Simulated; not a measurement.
## Simulated STM of Mo(321)

Wanted: filled- and empty-state images of Mo(321).

Calculated with an electronic-structure code; plane-wave DFT, PBE, built-in PAW, in the first sound run; inputs show where later runs differ.

Report form: the programs' logs are mostly left out.

### 1. The starting structure

The cell holds 11 atoms: 11 Mo. Its edges and angles: a = 2.728 Å, b = 6.865 Å, c = 25.419 Å, α = 90.0°, β = 90.0°, γ = 97.6°. Vacuum lies along c.

### 2. Relaxation

The structure is relaxed first, because levels and dipoles at a surface follow the positions of the outer atoms.

File input.yaml:

```yaml
crystal:
  lattice:
    - [2.72798002, 0.0, 0.0]
    - [-0.90932667, 6.80477773, 0.0]
    - [0.0, 0.0, 25.4187291202]
  atoms:
    - { symbol: Mo, position: [0.64285714, 0.92857143, 0.3343990945] }
    - { symbol: Mo, position: [0.85714286, 0.57142857, 0.3675192756] }
    - { symbol: Mo, position: [0.07142857, 0.21428571, 0.4006394567] }
    - { symbol: Mo, position: [0.28571429, 0.85714286, 0.4337596378] }
    - { symbol: Mo, position: [0.5, 0.5, 0.4668798189] }
    - { symbol: Mo, position: [0.71428571, 0.14285714, 0.5] }
    - { symbol: Mo, position: [0.92857143, 0.78571429, 0.5331201811] }
    - { symbol: Mo, position: [0.14285714, 0.42857143, 0.5662403622] }
    - { symbol: Mo, position: [0.35714286, 0.07142857, 0.5993605433] }
    - { symbol: Mo, position: [0.57142857, 0.71428571, 0.6324807244] }
    - { symbol: Mo, position: [0.78571429, 0.35714286, 0.6656009055] }
kpoints:
  mp_grid: { grid: [10, 4, 1] }
hamiltonian:
  xc: pbe
scf:
  occupations: { method: fermi_dirac, width: 0.1 }
  convergence: { dr2_threshold: 1.0e-08 }
efield:
  axis: 3
  dipole_correction: true
  ramp_position: 0.97
  ramp_width: 0.06
relax:
  f_tol: 0.015
  max_steps: 90
  constraints: [{ sites: [0, 1, 2] }]
output:
  write_potential: true
  write_density: true
  volumetric_format: npy
```

The run is started by

```console
$ dft run input.yaml --threads 4 --pin off --max-ram 6144MiB --backend cpu --events-out ev --progress --plain --runs-dir out
```

The job ended after 2.4 min (4 threads of Arm Neoverse V2, shared host; peak memory 1.6 GiB).

Relaxation path:

| step | energy less that of the first step (eV) | largest force component (eV/Å) |
| --- | --- | --- |
| 1 | 0.0000 | 1.4507 |
| 2 | -0.2391 | 0.8872 |
| 3 | -0.2941 | 0.2098 |
| 4 | -0.2937 | 0.3720 |
| 5 | -0.3097 | 0.0407 |
| 6 | -0.3104 | 0.0112 |

Relaxation step 4 was tried and not accepted.

The atoms that moved most (Å):

| atom | dx | dy | dz | length |
| --- | --- | --- | --- | --- |
| Mo11 | 0.064 | 0.058 | -0.231 | 0.246 |
| Mo10 | 0.076 | 0.035 | -0.129 | 0.154 |
| Mo4 | 0.034 | 0.006 | -0.127 | 0.132 |
| Mo5 | 0.049 | 0.032 | -0.078 | 0.098 |
| Mo6 | 0.022 | 0.006 | -0.033 | 0.041 |
| Mo7 | -0.006 | 0.015 | -0.037 | 0.040 |
| Mo8 | 0.005 | 0.010 | -0.031 | 0.033 |
| Mo9 | 0.021 | 0.013 | 0.007 | 0.025 |

Final coordinates:

```cif
data_structure
_symmetry_space_group_name_H-M 'P 1'
_symmetry_Int_Tables_number 1
_cell_length_a 2.7280
_cell_length_b 6.8653
_cell_length_c 25.4187
_cell_angle_alpha 90.000
_cell_angle_beta 90.000
_cell_angle_gamma 97.611
_cell_volume 471.86
loop_
_atom_site_label
_atom_site_type_symbol
_atom_site_fract_x
_atom_site_fract_y
_atom_site_fract_z
_atom_site_occupancy
Mo1 Mo 0.64286 0.92857 0.33440 1
Mo2 Mo 0.85714 0.57143 0.36752 1
Mo3 Mo 0.07143 0.21429 0.40064 1
Mo4 Mo 0.29856 0.85803 0.42875 1
Mo5 Mo 0.51949 0.50466 0.46380 1
Mo6 Mo 0.72275 0.14379 0.49868 1
Mo7 Mo 0.92724 0.78789 0.53166 1
Mo8 Mo 0.14507 0.43011 0.56504 1
Mo9 Mo 0.36531 0.07338 0.59963 1
Mo10 Mo 0.60114 0.71941 0.62742 1
Mo11 Mo 0.81183 0.36560 0.65652 1
```

This step gave:

| Quantity | Value |
| --- | --- |
| energy at zero smearing | -54509.0998 eV |
| work function, upper face | 4.208 eV |
| work function, lower face | 4.137 eV |
| dipole along the normal | -0.007280 e·Å |
| step between the vacuum levels | 0.07097 eV |

The relaxation took 6 steps and lowered the energy by 0.31 eV; the largest force on the free atoms ends at 0.011 eV/Å.

The work function of the upper face is 4.21 eV.

### 3. Band densities for the images

This step: plane-wave DFT, PBE, built-in PAW; Tersoff-Hamann images.

In the Tersoff-Hamann model the current follows the density of the states between the Fermi level and the bias, at the tip's place. That density is a faint tail, so the mesh is dense, empty bands are added and converged tightly, and narrow windows give the spectrum.

File input.yaml:

```yaml
crystal:
  lattice:
    - [2.72798002, 0.0, 0.0]
    - [-0.90932667, 6.80477773, 0.0]
    - [0.0, 0.0, 25.4187291202]
  atoms:
    - { symbol: Mo, position: [0.64285714, 0.92857143, 0.3343990945] }
    - { symbol: Mo, position: [0.85714286, 0.57142857, 0.3675192756] }
    - { symbol: Mo, position: [0.07142857, 0.21428571, 0.4006394567] }
    - { symbol: Mo, position: [0.2985563604, 0.8580285465, 0.4287466142] }
    - { symbol: Mo, position: [0.5194926643, 0.5046605928, 0.4637993796] }
    - { symbol: Mo, position: [0.7227547586, 0.1437894449, 0.4986827836] }
    - { symbol: Mo, position: [0.9272442524, 0.7878859186, 0.5316551832] }
    - { symbol: Mo, position: [0.1450664152, 0.4301112087, 0.565035971] }
    - { symbol: Mo, position: [0.3653111995, 0.0733836305, 0.5996293353] }
    - { symbol: Mo, position: [0.601144713, 0.7194120802, 0.6274164897] }
    - { symbol: Mo, position: [0.8118259375, 0.3655951249, 0.6565158951] }
kpoints:
  mp_grid: { grid: [22, 10, 1] }
hamiltonian:
  xc: pbe
scf:
  occupations: { method: fermi_dirac, width: 0.05 }
  convergence: { dr2_threshold: 1.0e-09 }
  n_extra_bands: 23
efield:
  axis: 3
  dipole_correction: true
  ramp_position: 0.97
  ramp_width: 0.06
output:
  band_densities:
    - { e_range: [-0.3, 0] }
    - { e_range: [-1.0, 0] }
    - { e_range: [-2.0, 0] }
    - { e_range: [0, 0.3] }
    - { e_range: [0, 1.0] }
    - { e_range: [0, 2.0] }
    - { e_range: [-2.0, -1.8] }
    - { e_range: [-1.8, -1.6] }
    - { e_range: [-1.6, -1.4] }
    - { e_range: [-1.4, -1.2] }
    - { e_range: [-1.2, -1.0] }
    - { e_range: [-1.0, -0.8] }
    - { e_range: [-0.8, -0.6] }
    - { e_range: [-0.6, -0.4] }
    - { e_range: [-0.4, -0.2] }
    - { e_range: [-0.2, 0.0] }
    - { e_range: [0.0, 0.2] }
    - { e_range: [0.2, 0.4] }
    - { e_range: [0.4, 0.6] }
    - { e_range: [0.6, 0.8] }
    - { e_range: [0.8, 1.0] }
    - { e_range: [1.0, 1.2] }
    - { e_range: [1.2, 1.4] }
    - { e_range: [1.4, 1.6] }
    - { e_range: [1.6, 1.8] }
    - { e_range: [1.8, 2.0] }
  band_residual_tolerance: 0.0001
  dos: { projected: true, e_range: [-5, 4] }
  write_potential: true
  write_density: true
  volumetric_format: npy
```

The job ended after 5.8 min (4 threads; peak memory 5.1 GiB; 23 min of CPU time).

This step gave:

- energy at zero smearing: -54509.1181 eV
- work function, upper face: 4.194 eV
- work function, lower face: 4.112 eV
- dipole along the normal: -0.008405 e·Å
- decay constant at -0.3 V: 1.102 Å⁻¹
- decay constant at -1 V: 1.133 Å⁻¹
- decay constant at -2 V: 1.160 Å⁻¹
- decay constant at +0.3 V: 1.063 Å⁻¹
- decay constant at +1 V: 1.014 Å⁻¹
- decay constant at +2 V: 0.9441 Å⁻¹
- step between the vacuum levels: 0.08193 eV

Tip height over the top atom over a1 and a2. Constant current at the density 2.488e-04 e/Å^3, sample bias +0.3 V.

Ten even steps from '0' (2.24 Å) to '9' (3.33 Å):
```
00000000000000000000
00000000000000000000
11111111111111111111
22222222222222222222
33333333333333333333
44444444444444444444
55555555555555555555
66666666666666666666
77777777777777777777
77778888888888887777
88888888888888888888
99999999999999999999
99999999999999999999
99999999999999999999
99999999999999999999
99999999999999999999
99999999999999999999
88888888888888888888
77777777777777777777
66666666666555555556
44444444444444444444
22222222222222222222
11111111111111111111
00000000000000000000
```
Columns: a1 from 0 to 0.95; rows upwards: a2 from 0 to 0.958.

Tip height over the top atom over a1 and a2. Constant current at the density 3.552e-06 e/Å^3, sample bias +0.3 V.

Ten even steps from '0' (4.58 Å) to '9' (5.22 Å):
```
00000000000000000000
00000000000000000000
00000000000000000000
11111111111111111111
22222222222222222222
44444444444444444444
55555555555555555555
66666666666666666666
77777777777777777777
88888888888888888888
99999999999999999999
99999999999999999999
99999999999999999999
99999999999999999999
99999999999999999999
99999999999999999999
88888999888888888888
88888888888888888888
77777777777777777777
55555555555555555555
44444444444444444444
33333333333333333333
11111111111111111111
00000000000000000000
```
Columns: a1 from 0 to 0.95; rows upwards: a2 from 0 to 0.958.

Tip height over the top atom over a1 and a2. Constant current at the density 4.898e-05 e/Å^3, sample bias +2 V.

Ten even steps from '_' (4.48 Å) to '@' (5.26 Å):
```
........................................
________________________________________
________________________________________
________________________________________
........................................
::::::::::::::::::::::::::::::::::::::::
----------------------------------------
========================================
****************************************
########################################
%%%%%%%%%%%%%%%%%%%%%%%%%%%%%%%%%%%%%%%%
%%%%%%%%%%%%%%%%%%%%%%%%%%%%%%%%%%%%%%%%
@@@@@@@@@@@@@@@@@@@@@@@@@@@@@@@@@@@@@@@@
@@@@@@@@@@@@@@@@@@@@@@@@@@@@@@@@@@@@@@@@
@@@@@@@@@@@@@@@@@@@@@@@@@@@@@@@@@@@@@@@@
@@@@@@@@@@@@@@@@@@@@@@@@@@@@@@@@@@@@@@@@
@@@@@@@@@@@@@@@@@@@@@@@@@@@@@@@@@@@@@@@@
@@@@@@@@@@@@@@@@@@@@@@@@@@@@@@@@@@@@@@@@
%%%%%%%%%%%%%%%%%%%%%%%%%%%%%%%%%%%%%%%%
########################################
****************************************
++++++++++++++++++++++++++++++++++++++++
----------------------------------------
::::::::::::::::::::::::::::::::::::::::
```
Columns: a1 from 0 to 0.95; rows upwards: a2 from 0 to 0.958.

Tip height over the top atom over a1 and a2. Constant current at the density 1.677e-04 e/Å^3, sample bias -0.3 V.

Values in Å, 12 rows by 16 columns, each cell a mean:
```
2.35 2.36 2.36 2.37 2.37 2.37 2.37 2.37 2.36 2.36 2.35 2.35 2.34 2.34 2.34 2.35
2.49 2.50 2.50 2.50 2.50 2.50 2.50 2.49 2.49 2.49 2.48 2.48 2.48 2.49 2.49 2.49
2.69 2.69 2.69 2.69 2.69 2.69 2.69 2.68 2.68 2.68 2.68 2.69 2.69 2.69 2.69 2.69
2.89 2.89 2.89 2.89 2.89 2.89 2.90 2.90 2.90 2.90 2.90 2.90 2.89 2.89 2.89 2.89
3.07 3.08 3.08 3.08 3.09 3.09 3.09 3.09 3.09 3.09 3.09 3.08 3.08 3.08 3.07 3.07
3.22 3.22 3.22 3.23 3.24 3.24 3.24 3.24 3.24 3.23 3.23 3.22 3.22 3.21 3.21 3.21
3.29 3.30 3.30 3.31 3.31 3.32 3.32 3.31 3.31 3.30 3.30 3.29 3.29 3.28 3.28 3.29
3.28 3.29 3.29 3.30 3.30 3.31 3.30 3.30 3.29 3.29 3.28 3.27 3.27 3.27 3.27 3.27
3.17 3.18 3.19 3.19 3.20 3.20 3.19 3.19 3.18 3.17 3.16 3.16 3.15 3.15 3.16 3.16
2.96 2.97 2.98 2.98 2.98 2.98 2.98 2.97 2.96 2.95 2.94 2.94 2.93 2.94 2.94 2.95
2.66 2.66 2.67 2.68 2.68 2.67 2.67 2.66 2.65 2.64 2.64 2.63 2.63 2.63 2.64 2.65
2.39 2.39 2.40 2.41 2.41 2.41 2.41 2.41 2.40 2.39 2.39 2.38 2.37 2.37 2.38 2.38
```
Columns: a1 from 0 to 0.95; rows upwards: a2 from 0 to 0.958.

Density over a1 and a2. Constant height 5 Å over the top atom, sample bias +0.3 V.

Values in units of 1e-6 e/Å³, 12 rows by 16 columns, each cell a mean:
```
1.6 1.6 1.6 1.6 1.6 1.6 1.6 1.6 1.6 1.6 1.6 1.6 1.6 1.6 1.6 1.6
1.8 1.8 1.8 1.8 1.8 1.8 1.8 1.8 1.8 1.8 1.8 1.8 1.8 1.8 1.8 1.8
2.4 2.4 2.4 2.4 2.4 2.4 2.4 2.4 2.4 2.4 2.4 2.4 2.4 2.4 2.4 2.4
3.2 3.2 3.2 3.3 3.3 3.3 3.3 3.3 3.3 3.3 3.3 3.3 3.3 3.2 3.2 3.2
4.3 4.3 4.3 4.3 4.3 4.3 4.3 4.3 4.3 4.3 4.3 4.3 4.3 4.3 4.3 4.3
5.3 5.3 5.3 5.3 5.3 5.3 5.3 5.3 5.3 5.3 5.3 5.3 5.3 5.3 5.3 5.3
5.8 5.8 5.8 5.8 5.8 5.8 5.8 5.8 5.8 5.8 5.8 5.8 5.8 5.8 5.8 5.8
5.6 5.6 5.6 5.6 5.7 5.7 5.7 5.6 5.6 5.6 5.6 5.6 5.6 5.6 5.6 5.6
4.8 4.8 4.8 4.8 4.8 4.8 4.8 4.8 4.8 4.8 4.7 4.7 4.7 4.7 4.7 4.8
3.6 3.6 3.6 3.6 3.6 3.6 3.6 3.6 3.6 3.6 3.6 3.6 3.6 3.6 3.6 3.6
2.5 2.5 2.5 2.5 2.5 2.5 2.5 2.5 2.5 2.5 2.5 2.5 2.5 2.5 2.5 2.5
1.8 1.8 1.8 1.8 1.8 1.8 1.8 1.8 1.8 1.8 1.8 1.8 1.8 1.8 1.8 1.8
```
Columns: a1 from 0 to 0.95; rows upwards: a2 from 0 to 0.958.

The local density of states 4 A over the top atom by energy, zero at the Fermi level; values in e/(Å³ eV):

| energy (eV) | mean over the cell | over Mo (atom 11) |
| --- | --- | --- |
| -1.90 | 8.0e-6 | 1.3e-5 |
| -1.70 | 1.2e-5 | 1.9e-5 |
| -1.50 | 1.7e-5 | 2.9e-5 |
| -1.30 | 1.8e-5 | 2.9e-5 |
| -1.10 | 2.8e-5 | 4.8e-5 |
| -0.90 | 2.7e-5 | 4.6e-5 |
| -0.70 | 4.0e-5 | 6.8e-5 |
| -0.50 | 3.2e-5 | 4.7e-5 |
| -0.30 | 6.2e-5 | 9.9e-5 |
| -0.10 | 6.0e-5 | 1.0e-4 |
| 0.10 | 9.3e-5 | 1.6e-4 |
| 0.30 | 1.0e-4 | 1.8e-4 |
| 0.50 | 1.1e-4 | 1.9e-4 |
| 0.70 | 1.4e-4 | 2.7e-4 |
| 0.90 | 2.1e-4 | 3.9e-4 |
| 1.10 | 2.6e-4 | 4.8e-4 |
| 1.30 | 2.3e-4 | 4.4e-4 |
| 1.50 | 2.3e-4 | 4.7e-4 |
| 1.70 | 1.2e-4 | 2.5e-4 |
| 1.90 | 1.6e-4 | 2.9e-4 |

States from -1 to 0 eV. The planar mean of the window's density by height over the top atom:

| height over the top atom (Å) | planar mean of the window's density (e/Å³) |
| --- | --- |
| 1.50 | 0.00934 |
| 1.75 | 0.00577 |
| 2.00 | 0.00349 |
| 2.25 | 0.00207 |
| 2.50 | 0.00122 |
| 2.75 | 7.1e-4 |
| 3.00 | 4.1e-4 |
| 3.25 | 2.4e-4 |
| 3.50 | 1.4e-4 |
| 3.75 | 7.8e-5 |
| 4.00 | 4.4e-5 |
| 4.25 | 2.5e-5 |
| 4.50 | 1.4e-5 |
| 4.75 | 7.9e-6 |
| 5.00 | 4.4e-6 |
| 5.25 | 2.5e-6 |
| 5.50 | 1.4e-6 |
| 5.75 | 7.8e-7 |
| 6.00 | 4.3e-7 |
| 6.25 | 2.4e-7 |
| 6.50 | 1.4e-7 |
| 6.75 | 7.5e-8 |
| 7.00 | 4.2e-8 |

Projected DOS per atom over height of the atomic layer and energy from the Fermi level. Layers: Mo Mo Mo Mo Mo Mo Mo Mo Mo Mo Mo from below.

Ten even steps from '_' (0.23 states/eV) to '@' (2.07 states/eV), each cell a mean:
```
%%##**####**##%%####%%
%%##++%%##****@@****##
@@##++%%******##**####
##**++**++==++++++****
**++==----------==++++
**++==::::::::::==++++
**----....::....----++
##==--....::....--==**
**--::__......__----++
##++--::----::..--++**
%%**++--==--==--****%%
%%####++++++++==**####
****++====++====++****
####**====++====******
######++******==######
==**##%%%%@@%%%%%%**++
::====####++####====--
==++==**==--==++--====
--++**%%++++++%%++++==
::==++##******%%++==--
__..--**********--::..
__..::==++==++++::..__
```
Columns: height of the atomic layer (Å) from 8.5 to 16.7 (not evenly spaced); rows upwards: energy from the Fermi level (eV) from -4.97 to 1.96.

Band density in the cb plane at fractional x = 0.857, with atoms of Mo within 0.2 Å of it.

Ten steps, logarithmic in the rise over the least value, from '0' (0.000 Å⁻³) to '9' (0.074 Å⁻³), each cell a mean:
```
12346789997533343344554434555544321100000000
12346789997533444334566544455554321100000000
12345777876434554335787764456765432100000000
11245667765434554346788865567876532110000000
01234566665554433346787655688876543210000000
01223456788875323445676544578776543210000000
01123456799985323444555443456666543211000000
00122356789986445554444444345666544321000000
00112346789985456653334554456787654321000000
00012345788864456653345665457999765321000000
00011245677654444443345665457999875421100000
00011234567765433344445554458999865421000000
00011234566777543455555543357899865321000000
00011234566788754567776443345688754321000000
00112345566688765678886544445566543210000000
01123455666677665688875445555544432110000000
01234567766554445567764445555443321100000000
01245678886533334456654444555543321100000000
```
Columns run along c (16.0 Å, from fractional 0.22 to 0.85 of the cell), rows up along b (6.9 Å). Atoms in or near the plane, at fractional coordinates: Mo at (0.37, 0.57), Mo at (0.53, 0.79), Mo at (0.66, 0.37).

Band density in the cb plane at fractional x = 0.857, with atoms of Mo within 0.2 Å of it.

Ten steps, logarithmic in the rise over the least value, from '0' (0.00 Å⁻³) to '9' (0.25 Å⁻³), each cell a mean:
```
01245789997543444445555545566654321100000000
01245788997433444445676554566665421100000000
01235677876434554445788754567775432100000000
01234567765444444446788865577876532100000000
01124556666554434456888755688876542110000000
00123456788875434455777644578776543210000000
00123456789986434555555444455666543210000000
00012346899986545554444444445676543211000000
00012346799985455654444554456787654321000000
00011245788865445554445565567999764321000000
00011235677665444454455565568999965321000000
00001234567765444444555554468999865321000000
00011234566776544555566544457999864321000000
00011234566688755577776544456788754311000000
00112345566689765678886544455666543210000000
00123455666676655678875445555554432110000000
01234567776654445567765445666554322100000000
01235678887543344555655445666554321100000000
```
Columns run along c (16.0 Å, from fractional 0.22 to 0.85 of the cell), rows up along b (6.9 Å). Atoms in or near the plane, at fractional coordinates: Mo at (0.37, 0.57), Mo at (0.53, 0.79), Mo at (0.66, 0.37).

[end of part 1 of 2]

[Logs are printed without paths, hosts, clocks, repeated set-up lines and the standing remarks that a program may print on its own settings, such as how far it seeks lower states.]

[Hosts, paths, dates, database ids (printed as entryN), source tags and the programs' standing remarks are cut or masked in the printed files.]
